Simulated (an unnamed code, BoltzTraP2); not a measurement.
# Carriers in NaTlI2 (invented, CuAu-ordered zincblende type)

Wanted: the gap, valleys, effective masses and constant-relaxation-time transport of NaTlI2 (invented, CuAu-ordered zincblende type).

Calculated with the unnamed code; DFT PBEsol, scalar-relativistic, plane waves, PAW.

## Step 1: Set-up

Symmetry: P-4m2, No. 115, tetragonal system. Conventional cell: a = 4.815 Å, b = 4.815 Å, c = 6.809 Å, α = 90.00°, β = 90.00°, γ = 90.00°. Nearest to Na lie 4 I at 2.95 Å. Tl has 4 I at 2.95 Å nearest. I has 2 Tl at 2.95 Å and 2 Na at 2.95 Å nearest. Farther neighbours and most contacts between anions are not listed.

## Step 2: A first look on a coarse mesh

A coarse mesh with broad smearing shows cheaply whether there is a gap and how far the cell is from rest. The later settings follow from it.

File input.yaml:

```yaml
crystal:
  lattice:
    - [4.81472, 0.0, 0.0]
    - [0.0, 4.81472, 0.0]
    - [0.0, 0.0, 6.80904]
  atoms:
    - { symbol: Na, position: [0.0, 0.0, 0.0] }
    - { symbol: Tl, position: [0.5, 0.5, 0.5] }
    - { symbol: I, position: [0.0, 0.5, 0.25] }
    - { symbol: I, position: [0.5, 0.0, 0.75] }
kpoints:
  mp_grid: { grid: [4, 4, 4] }
hamiltonian:
  xc: pbesol
scf:
  occupations: { method: gaussian, width: 0.1 }
output:
  forces: true
  stress: true
  eigenvalues: true
```

On the command line:

```bash
$ dft run input.yaml --threads 2 --pin off --max-ram 5120MiB --backend cpu --events-out ev --progress --plain --runs-dir out
```

Numbers of over 12 decimals in the logs are rounded to 6 here.

The log of the run:

```text
Engine: dft, x86_64-unknown-linux-gnu
Pseudopotentials: kind: paw
Pseudopotential: Na, paw, valence charge 9, recommended cutoff 420 eV (normal), Na.paw
Pseudopotential: Tl, paw, valence charge 13, recommended cutoff 420 eV (normal), Tl.paw
Pseudopotential: I, paw, valence charge 17, recommended cutoff 420 eV (normal), I.paw
Functional definition: PBEsol
  exchange = pbesol_x
  correlation = pbesol_c
Crystal: 4 atoms, lattice volume = 157.844 Å³
Basis set: ecut = 420 eV, 3043 PW (Γ), exchange–correlation on 72×72×96 points (8 copies of the dense FFT grid, shifted against one another)
Bands: 34, of which v1, the nominal top of the filled ones, is band 28 counted from 1 (27 counted from 0)
Symmetry: 8 space group operations
Space group: P-4m2 (ITA 115), of the structure as read, at distance tolerance 5.4e-5 Å
k-points: 18 of 64 (time reversal used)
Non-local potential: Na, projectors of the file, l = 0: 3, l = 1: 2, l = 2: 1
Non-local potential: Tl, projectors of the file, l = 0: 2, l = 1: 2, l = 2: 2, l = 3: 1
Non-local potential: I, projectors of the file, l = 0: 2, l = 1: 2, l = 2: 2, l = 3: 2
PAW form: soft (Blöchl's): semilocal exchange-correlation on the pseudo side does not see the compensation charge
PAW frozen core: Na, regenerated for the run's functional, and the local potential with it (the file was generated under x = pbe(κ = 0.804, μ = 0.219515), c = pbe(β = 0.066725))
PAW frozen core: Tl, regenerated for the run's functional, and the local potential with it (the file was generated under x = pbe(κ = 0.804, μ = 0.219515), c = pbe(β = 0.066725))
PAW frozen core: I, regenerated for the run's functional, and the local potential with it (the file was generated under x = pbe(κ = 0.804, μ = 0.219515), c = pbe(β = 0.066725))
PAW one-centre angular grid: Na, 110 points (default); XC on 64 Gauss nodes
PAW one-centre angular grid: Tl, 590 points (default); XC on 64 Gauss nodes
PAW one-centre angular grid: I, 590 points (default); XC on 64 Gauss nodes
Initial density: superposition of atomic densities (neutral atoms: chi_scale 0, normalization atom), corrected by the library's trained network
Initial wavefunctions: pseudopotential atomic-orbital guess
Functional: x = pbesol(κ = 0.804, μ = 0.123457), c = pbesol(β = 0.046)
SCF iter   1: F=—  HF=-27638.460324 eV  |F-HF|=—  |Δ(HF+E_count)|=         —  Δρ=2.18e-3  dr2=5.50e-3  ethr=1.77e-3  ⟨swp⟩=8.8  Hψ=2950  notcnv=0
preconditioner: auto → Resta (q_TF=auto, 2.296 Å⁻¹)  ε∞=2.9  [insulator: Δε(μ)=1.320 eV  Ē_g=11.426 eV  σ=0.100 eV  W_gap=1.00  n_scr=36 (ndim 8)  ℏωp=15.6 eV  f_vac=0.234  D(μ)=0.00/eV (n_scr^D=0)  ε∞_Penn≈2.9]
SCF iter   2: F=—  HF=-27638.457156 eV  |F-HF|=—  |Δ(HF+E_count)|=   3.17e-3  Δρ=1.05e-3  dr2=1.32e-3  ethr=9.82e-6  ⟨swp⟩=2.0  Hψ=1263  notcnv=0
SCF iter   3: F=—  HF=-27638.457538 eV  |F-HF|=—  |Δ(HF+E_count)|=   3.82e-4  Δρ=2.72e-4  dr2=1.49e-4  ethr=2.36e-6  ⟨swp⟩=2.1  Hψ=1075  notcnv=0
automatic band count: iteration 3 solves 33 bands in place of 34: the levels show a gap, and the empty bands left out lie too high to hold charge; the band table lists the bands solved (type scf.n_extra_bands for more)
SCF iter   4: F=—  HF=-27638.457547 eV  |F-HF|=—  |Δ(HF+E_count)|=   9.24e-6  Δρ=1.13e-4  dr2=3.55e-5  ethr=2.66e-7  ⟨swp⟩=2.0  Hψ=1073  notcnv=0
SCF iter   5: F=—  HF=-27638.457576 eV  |F-HF|=—  |Δ(HF+E_count)|=   2.92e-5  Δρ=3.22e-5  dr2=2.91e-6  ethr=6.34e-8  ⟨swp⟩=3.0  Hψ=1028  notcnv=0
SCF iter   6: F=—  HF=-27638.457580 eV  |F-HF|=—  |Δ(HF+E_count)|=   3.28e-6  Δρ=8.90e-6  dr2=1.55e-7  ethr=5.19e-9  ⟨swp⟩=2.0  Hψ=1073  notcnv=0
SCF iter   7: F=-27638.457580 eV  HF=-27638.457580 eV  |F-HF|=2.04e-8  |Δ(HF+E_count)|=   2.90e-7  Δρ=3.91e-6  dr2=2.25e-8  ethr=1.79e-10  ⟨swp⟩=8.6  Hψ=2581  notcnv=0
SCF 1 converged in 7 iterations: F = -27638.457580 eV  dr2 = 2.25e-8
  greatest PAW one-centre occupation: 0.999 electrons in one spin orbital (limit 2), on the Na atom at site 0 (counted from 0), in its partial waves of l = 0
SCF converged after 7 iterations
Free energy (F): -27638.457580 eV
Harris-Foulkes:  -27638.457580 eV  (|F-HF|=2.04e-8)
Internal energy: -27638.457580 eV  (E = F + TS)
E sigma→0 (E₀):  -27638.457580 eV
Fermi energy:    6.016684 eV
--- Per-component energies (eV) ---
  E_band       = -1072.832584
  E_kinetic    = 837.585508
  E_local      = -7107.350548  (includes V_loc(G=0)·N_el)
  E_nonlocal   = 258.983397
  E_hartree    = 3267.042781
  E_xc         = -525.062239
  E_vxc        = -452.960951  (∫ρ·V_xc dr)
  E_paw        = -19741.870732  (= ΣΔE_a)
  E_vpaw       = -1143.172449  (= ΣTr[D̂ρ^β])
  E_aug_tail   = 0.000036  (compensation charges beyond the density's cutoff)
  E_ewald      = -4628.703026
  E_core_change = 0.917243  (= ΣΔE_core)
  E_smearing   = -0.000000  (= −TS)
  E_closure    = -0.000000  (closes the sum)
  Σ components = -27638.457580   (vs F -27638.457580, Δ=0.00e0)
--- Forces (eV/Å), atoms counted from 1 ---
  atom   1  Na    -0.00000000     0.00000000     0.00000000
  atom   2  Tl     0.00000000     0.00000000     0.00000000
  atom   3  I      0.00000000     0.00000000    -1.24370863
  atom   4  I     -0.00000000     0.00000000     1.24370863
  max |Σ_I F_I| component: 1.99e-17 eV/Å
--- Stress (GPa, compression-positive) ---
        6.140015       0.000000      -0.000000
        0.000000       6.140015       0.000000
       -0.000000       0.000000       6.032477
  P = ⅓ Tr σ = 6.1042 GPa (61.042 kbar)
--- Band table (eV; the first three rows and the last of 18) ---
  k-point 0: bands = [... 24 lower, 2.7040, 2.7294, 2.7294, 3.3413, 6.6863, 7.6930, 8.8472, 8.8472, ... 1 higher]
  k-point 1: bands = [... 24 lower, 2.2129, 2.6224, 2.6224, 3.8927, 6.7106, 7.9647, 9.0194, 9.0194, ... 1 higher]
  k-point 2: bands = [... 24 lower, 1.9733, 2.4882, 2.4882, 4.2637, 6.6890, 8.4387, 9.0088, 9.2229, ... 1 higher]
  k-point 17: bands = [... 24 lower, 1.6895, 1.6895, 1.8092, 5.3513, 8.1314, 8.1314, 9.7993, 9.7993, ... 1 higher]
```

Wall time 3 s (2 threads of Intel Xeon Platinum 8375C at 2.90GHz (Ice Lake), shared host); peak memory 0.45 GiB.

A gap read on the k-mesh alone can miss the band edges.

Numbers from this step:

- free energy: -27638.4576 eV
- pressure: 6.104 GPa
- energy per atom: -6909.6144 eV
- volume per atom: 39.46 Å³
- VBM k: -0.5, -0.5, -0.5
- CBM k: 0, 0, 0
- gap on the ground-state mesh: 1.335 eV
- direct gap on the ground-state mesh: 2.342 eV

Force by atom:

```tsv
atom	x (eV/Å)	y (eV/Å)	z (eV/Å)	size
Na1	0.00	0.00	0.00	0.00
Tl2	0.00	0.00	0.00	0.00
I3	0.00	0.00	-1.24	1.24
I4	0.00	0.00	1.24	1.24
```

The cell starts compressed (6.1 GPa), and the mesh shows a gap of 1.33 eV.

## Step 3: Rough relaxation

The start is far from rest, so a rough relaxation on the coarse mesh comes first.

input.yaml: that of step 2 with these lines changed.

```diff
@@ -20 +20,6 @@
   eigenvalues: true
+relax:
+  adjacent_minimum: "off"
+  f_tol: 0.05
+  max_steps: 80
+  cell: { stress_tol: 0.5 }
```

The log of the run:

```text
[...]
Crystal: 4 atoms, lattice volume = 157.844 Å³
Basis set: ecut = 420 eV, 3043 PW (Γ), exchange–correlation on 72×72×96 points (8 copies of the dense FFT grid, shifted against one another)
Bands: 34, of which v1, the nominal top of the filled ones, is band 28 counted from 1 (27 counted from 0)
Symmetry: 8 space group operations
[...]
k-points: 18 of 64 (time reversal used)
[...]
SCF iter   1: F=—  HF=-27638.460324 eV  |F-HF|=—  |Δ(HF+E_count)|=         —  Δρ=2.18e-3  dr2=5.50e-3  ethr=1.77e-3  ⟨swp⟩=8.8  Hψ=2950  notcnv=0
[...]
SCF iter   7: F=-27638.457580 eV  HF=-27638.457580 eV  |F-HF|=2.06e-8  |Δ(HF+E_count)|=   2.90e-7  Δρ=3.91e-6  dr2=2.25e-8  ethr=1.79e-10  ⟨swp⟩=10.9  Hψ=2876  notcnv=0
SCF 1 converged in 7 iterations: F = -27638.457580 eV  dr2 = 2.25e-8
[...]
relax step   1: F+E_penalty+E_count = -27638.45757983 eV  Δ(F+E_penalty+E_count) = +0.000e0 eV  max|allowed force component| = 1.244e0 eV/Å  Δτ_max = 0.0000 Å  P = +6.104 GPa  Ω = 157.844 Å³  (7 SCF iters, dr2 threshold 1.00e-7 eV, accepted)
Crystal: 4 atoms, lattice volume = 175.230 Å³
Basis set: ecut = 420 eV, 3411 PW (Γ), exchange–correlation on 72×72×96 points (8 copies of the dense FFT grid, shifted against one another)
[...]
iter 1 solved again at ethr=2.66e-4 eV; its pass at ethr=3.10e-3 eV (dr2=1.49e-1 eV) is discarded
[...]
SCF iter   7: F=-27639.158995 eV  HF=-27639.158995 eV  |F-HF|=1.83e-7  |Δ(HF+E_count)|=   1.91e-6  Δρ=5.34e-6  dr2=5.56e-8  ethr=7.14e-10  ⟨swp⟩=8.7  Hψ=2933  notcnv=0
SCF 2 converged in 7 iterations: F = -27639.158995 eV  dr2 = 5.56e-8
relax step   2: F+E_penalty+E_count = -27639.15899524 eV  Δ(F+E_penalty+E_count) = -7.014e-1 eV  max|allowed force component| = 2.038e-1 eV/Å  Δτ_max = 0.1950 Å  P = +2.336 GPa  Ω = 175.230 Å³  energy of the carried Pulay correction = -2.012e-3 eV  (7 SCF iters, dr2 threshold 4.00e-7 eV, accepted)
Crystal: 4 atoms, lattice volume = 189.698 Å³
Basis set: ecut = 420 eV, 3681 PW (Γ), exchange–correlation on 72×72×96 points (8 copies of the dense FFT grid, shifted against one another)
[...]
SCF iter   7: F=-27639.302624 eV  HF=-27639.302624 eV  |F-HF|=1.12e-7  |Δ(HF+E_count)|=   1.82e-6  Δρ=2.94e-6  dr2=2.37e-8  ethr=7.14e-10  ⟨swp⟩=7.8  Hψ=2594  notcnv=0
SCF 3 converged in 7 iterations: F = -27639.302624 eV  dr2 = 2.37e-8
relax step   3: F+E_penalty+E_count = -27639.30262435 eV  Δ(F+E_penalty+E_count) = -1.436e-1 eV  max|allowed force component| = 3.118e-2 eV/Å  Δτ_max = 0.0245 Å  P = +0.840 GPa  Ω = 189.698 Å³  energy of the carried Pulay correction = -3.533e-3 eV  (7 SCF iters, dr2 threshold 4.00e-7 eV, accepted)
[...]
relax step   4: F+E_penalty+E_count = -27639.33024559 eV  Δ(F+E_penalty+E_count) = -2.762e-2 eV  max|allowed force component| = 7.675e-3 eV/Å  Δτ_max = 0.0081 Å  P = +0.138 GPa  Ω = 199.424 Å³  energy of the carried Pulay correction = -4.488e-3 eV  (6 SCF iters, dr2 threshold 4.00e-7 eV, accepted)
Basis set: ecut = 420 eV, 3905 PW (Γ), exchange–correlation on 72×72×100 points (8 copies of the dense FFT grid, shifted against one another)
[...]
SCF iter   7: F=-27639.335106 eV  HF=-27639.335106 eV  |F-HF|=1.16e-9  |Δ(HF+E_count)|=   1.58e-8  Δρ=3.49e-7  dr2=6.44e-10  ethr=7.14e-12  ⟨swp⟩=6.9  Hψ=2559  notcnv=0
SCF 5 converged in 7 iterations: F = -27639.335106 eV  dr2 = 6.44e-10
relax step   5: F+E_penalty+E_count = -27639.33510581 eV  Δ(F+E_penalty+E_count) = -4.860e-3 eV  max|allowed force component| = 7.192e-3 eV/Å  Δτ_max = 0.0000 Å  P = +0.179 GPa  Ω = 199.424 Å³  stress off target by 1.80e-1 GPa  SCF on the basis re-selected at this cell (its energy is not comparable with the rows above)  (7 SCF iters)
basis re-selected at this cell: Δ(F+E_penalty+E_count) = -4.860e-3 eV, ΔP = +0.042 GPa vs the last step (what re-selecting the basis moved, of the pressure what is left beyond the Pulay correction that the steps carried, after the strain that the cell walked since its last selection, with what the two solves' SCF thresholds leave and, on support functions, any second-order correction that the steps lacked; it is no measure of the basis error at this ecutwfc). The dense FFT grid was sized anew with the basis: this SCF ran on 36×36×50 points, the steps before it on 36×36×48, so part of this shift can come from that change (see relax.cell in the input reference). [rest of the remark cut]
SCF converged after 7 iterations
Free energy (F): -27639.335106 eV
[...]
Internal energy: -27639.335106 eV  (E = F + TS)
E sigma→0 (E₀):  -27639.335106 eV
Fermi energy:    3.385268 eV
[...]
--- Forces (eV/Å), atoms counted from 1 ---
  atom   1  Na     0.00000000     0.00000000     0.00000000
  atom   2  Tl    -0.00000000     0.00000000    -0.00000000
  atom   3  I      0.00000000     0.00000000    -0.00719170
  atom   4  I      0.00000000    -0.00000000     0.00719170
  max |Σ_I F_I| component: 1.86e-17 eV/Å
--- Stress (GPa, compression-positive) ---
        0.179689      -0.000000       0.000000
       -0.000000       0.179689       0.000000
        0.000000       0.000000       0.178300
  P = ⅓ Tr σ = 0.1792 GPa (1.792 kbar)
--- Band table (eV; the first three rows and the last of 18) ---
  k-point 0: bands = [... 24 lower, 0.8016, 0.9255, 0.9255, 0.9961, 5.0540, 5.7806, 6.2032, 6.2032, ... 2 higher]
  k-point 1: bands = [... 24 lower, 0.4670, 0.8391, 0.8391, 1.4402, 4.8655, 6.0946, 6.2782, 6.2782, ... 2 higher]
  k-point 2: bands = [... 24 lower, 0.6361, 0.6532, 0.6532, 1.7009, 4.6854, 6.3577, 6.3577, 6.6608, ... 2 higher]
  k-point 17: bands = [... 24 lower, 0.3066, 0.3066, 0.4035, 2.0851, 5.6594, 5.6594, 7.0806, 7.5157, ... 2 higher]
--- Relaxed structure (4 steps of the walk, 4 accepted, 1 SCFs on fresh bases) ---
  F+E_penalty+E_count = -27639.33510581 eV   max|allowed force component| = 7.192e-3 eV/Å   (the final SCF, on the basis selected at the relaxed cell)
  cell:  # Å, volume = 199.4239 Å³
    - [5.185871, 0, 0]
    - [0, 5.185871, 0.0]
    - [0, 0.0, 7.415386]
  atoms:
    - { symbol: Na, position: [0, 0, -8.916869582083265e-19] }
    - { symbol: Tl, position: [0.5, 0.5, 0.500000] }
    - { symbol: I, position: [0, 0.5, 0.218960] }
    - { symbol: I, position: [0.5, 0, 0.781040] }
```

It took 18 s on 2 threads; peak memory 0.52 GiB.

Relaxation path:

```tsv
step	energy less that of the first step (eV)	largest force component (eV/Å)	pressure (GPa)	volume (Å³)
1	0.0000	1.2437	6.10	157.84
2	-0.7014	0.2038	2.34	175.23
3	-0.8450	0.0312	0.84	189.70
4	-0.8727	0.0077	0.14	199.42
5*	-0.8775	0.0072	0.18	199.42
```

Relaxation steps marked * repeat the geometry before them on a plane-wave basis chosen anew for their cell, so energy and pressure can jump there.

The run keeps the 8 symmetry operations that it works with, so distortions that break them were not tested.

```tsv
conventional cell, symmetrised	before	after	change
a (Å)	4.815	5.186	+7.7 %
b (Å)	4.815	5.186	+7.7 %
c (Å)	6.809	7.415	+8.9 %
volume (Å³/atom)	39.46	49.86	+26.3 %
```

The atoms that moved most (Å, as changes of fractional coordinates times the final cell):

```tsv
atom	dx	dy	dz	length
I3	0.000	0.000	-0.230	0.230
I4	0.000	0.000	0.230	0.230
```

Final coordinates:

```cif
data_structure
_symmetry_space_group_name_H-M 'P 1'
_symmetry_Int_Tables_number 1
_cell_length_a 5.1859
_cell_length_b 5.1859
_cell_length_c 7.4154
_cell_angle_alpha 90.000
_cell_angle_beta 90.000
_cell_angle_gamma 90.000
_cell_volume 199.42
loop_
_atom_site_label
_atom_site_type_symbol
_atom_site_fract_x
_atom_site_fract_y
_atom_site_fract_z
_atom_site_occupancy
Na1 Na 0.00000 0.00000 0.00000 1
Tl2 Tl 0.50000 0.50000 0.50000 1
I3 I 0.00000 0.50000 0.21896 1
I4 I 0.50000 0.00000 0.78104 1
```

Numbers from this step:

* free energy: -27639.3351 eV
* pressure: 0.1792 GPa
* energy per atom: -6909.8338 eV
* volume per atom: 49.86 Å³
* CBM k: 0, 0, -0.5
* gap on the ground-state mesh: 2.600 eV
* direct gap on the ground-state mesh: 2.985 eV

The relaxation ends with a largest force component of 0.0072 eV/Å and a pressure of 0.18 GPa.

## Step 4: Relaxing the structure

Band edges move by tens of meV for each per cent of volume, so cell and ions are relaxed before anything is read from the bands.

File input.yaml:

```yaml
crystal:
  lattice:
    - [5.1858708139, 0.0, 0.0]
    - [0.0, 5.1858708139, 0.0]
    - [0.0, 0.0, 7.4153857271]
  atoms:
    - { symbol: Na, position: [0.0, 0.0, 0.0] }
    - { symbol: Tl, position: [0.5, 0.5, 0.5] }
    - { symbol: I, position: [0.0, 0.5, 0.2189600009] }
    - { symbol: I, position: [0.5, 0.0, 0.7810399991] }
kpoints:
  mp_grid: { grid: [6, 6, 4] }
hamiltonian:
  xc: pbesol
scf:
  occupations: { method: gaussian, width: 0.02 }
output:
  forces: true
  stress: true
  eigenvalues: true
relax:
  adjacent_minimum: "off"
  f_tol: 0.005
  max_steps: 80
  cell: { stress_tol: 0.05 }
```

The log of the run:

```text
[...]
Crystal: 4 atoms, lattice volume = 199.424 Å³
Basis set: ecut = 420 eV, 3905 PW (Γ), exchange–correlation on 72×72×100 points (8 copies of the dense FFT grid, shifted against one another)
Bands: 34, of which v1, the nominal top of the filled ones, is band 28 counted from 1 (27 counted from 0)
Symmetry: 8 space group operations
[...]
k-points: 30 of 144 (time reversal used)
[...]
--- Relaxed structure (3 steps of the walk, 3 accepted, 1 SCFs on fresh bases) ---
[...]
cell:  # Å, volume = 202.6263 Å³
    - [5.214521, 0.0, 0]
    - [0.0, 5.214521, 0.0]
    - [0, 0.0, 7.451898]
  atoms:
    - { symbol: Na, position: [0, 0.0, 0.0] }
    - { symbol: Tl, position: [0.5, 0.5, 0.500000] }
    - { symbol: I, position: [0, 0.5, 0.219547] }
    - { symbol: I, position: [0.5, 0.0, 0.780453] }
[key lines of the parts left out:]
SCF converged after 8 iterations
Free energy (F): -27639.336801 eV
Fermi energy:    3.252874 eV
P = ⅓ Tr σ = 0.0002 GPa (0.002 kbar)
```

Wall time 29 s (2 threads); peak memory 0.58 GiB.

Step by step:

```tsv
step	energy less that of the first step (eV)	largest force component (eV/Å)	pressure (GPa)	volume (Å³)
1	0.0000	0.0073	0.18	199.42
2	-0.0011	0.0031	0.09	200.93
3	-0.0015	0.0046	0.00	202.63
4*	-0.0017	0.0046	0.00	202.63
```

Relaxation steps marked * repeat the geometry before them on a plane-wave basis chosen anew for their cell, so energy and pressure can jump there.

The run keeps the 8 symmetry operations that it works with, so distortions that break them were not tested.

```tsv
conventional cell, symmetrised	before	after	change
a (Å)	5.186	5.215	+0.6 %
b (Å)	5.186	5.215	+0.6 %
c (Å)	7.415	7.452	+0.5 %
volume (Å³/atom)	49.86	50.66	+1.6 %
```

The relaxed structure:

```xyz
4
Lattice="5.2145 0.0000 0.0000 0.0000 5.2145 0.0000 0.0000 0.0000 7.4519" Properties=species:S:1:pos:R:3 pbc="T T T"
Na    0.0000    0.0000    0.0000
Tl    2.6073    2.6073    3.7259
I     0.0000    2.6073    1.6360
I     2.6073    0.0000    5.8159
```

This step gave:

* free energy: -27639.3368 eV
* pressure: 1.91e-4 GPa
* energy per atom: -6909.8342 eV
* volume per atom: 50.66 Å³
* gap on the ground-state mesh: 2.622 eV
* direct gap on the ground-state mesh: 3.001 eV

The relaxation ends with a largest force component of 0.0046 eV/Å and a pressure of 0.00 GPa.

## Step 5: Tighter thresholds

The runs that follow take small differences, which need a base closer to rest than an ordinary relaxation gives.

input.yaml, the sections that differ from step 4:

```yaml
crystal:
  lattice:
    - [5.2145210312, 0.0, 0.0]
    - [0.0, 5.2145210312, 0.0]
    - [0.0, 0.0, 7.4518977022]
  atoms:
    - { symbol: Na, position: [0.0, 0.0, 0.0] }
    - { symbol: Tl, position: [0.5, 0.5, 0.5] }
    - { symbol: I, position: [0.0, 0.5, 0.2195470284] }
    - { symbol: I, position: [0.5, 0.0, 0.7804529716] }
scf:
  occupations: { method: fixed }
relax:
  adjacent_minimum: "off"
  f_tol: 0.001
  max_steps: 60
  cell: { stress_tol: 0.01 }
# kpoints, hamiltonian, output: as in step 4
```

The log of the run:

```text
[...]
Crystal: 4 atoms, lattice volume = 202.626 Å³
Basis set: ecut = 420 eV, 3969 PW (Γ), exchange–correlation on 72×72×100 points (8 copies of the dense FFT grid, shifted against one another)
Bands: 34, of which v1, the nominal top of the filled ones, is band 28 counted from 1 (27 counted from 0)
Symmetry: 8 space group operations
[...]
k-points: 30 of 144 (time reversal used)
[...]
--- Relaxed structure (3 steps of the walk, 3 accepted, 1 SCFs on fresh bases) ---
[...]
cell:  # Å, volume = 202.5969 Å³
    - [5.215223, 0, 0]
    - [0, 5.215223, 0.0]
    - [0, 0.0, 7.448812]
  atoms:
    - { symbol: Na, position: [0, 0, 0.0] }
    - { symbol: Tl, position: [0.5, 0.5, 0.500000] }
    - { symbol: I, position: [0, 0.5, 0.219214] }
    - { symbol: I, position: [0.5, 0, 0.780786] }
[key lines of the parts left out:]
SCF converged after 6 iterations
Free energy (F): -27639.336812 eV
Fermi energy:    1.940789 eV
P = ⅓ Tr σ = -0.0010 GPa (-0.010 kbar)
```

The job ended after 27 s (2 threads; peak memory 0.57 GiB; 53 s of CPU time).

Little changed from the start: no atom moved by 0.005 Å and no cell edge by 0.1 %.

Numbers from this step:

- pressure: -0.001017 GPa
- volume per atom: 50.65 Å³
- gap on the ground-state mesh: 2.624 eV

(Part 1 of 3 ends here.)

[Launcher and loader lines and one remark on files are left out of these logs.]

[Logs are printed without paths, hosts, clocks, repeated set-up lines and the standing remarks that a program may print on its own settings, such as how far it seeks lower states.]

[Hosts, paths, dates, database ids (printed as entryN), source tags and the programs' standing remarks are cut or masked in the printed files.]
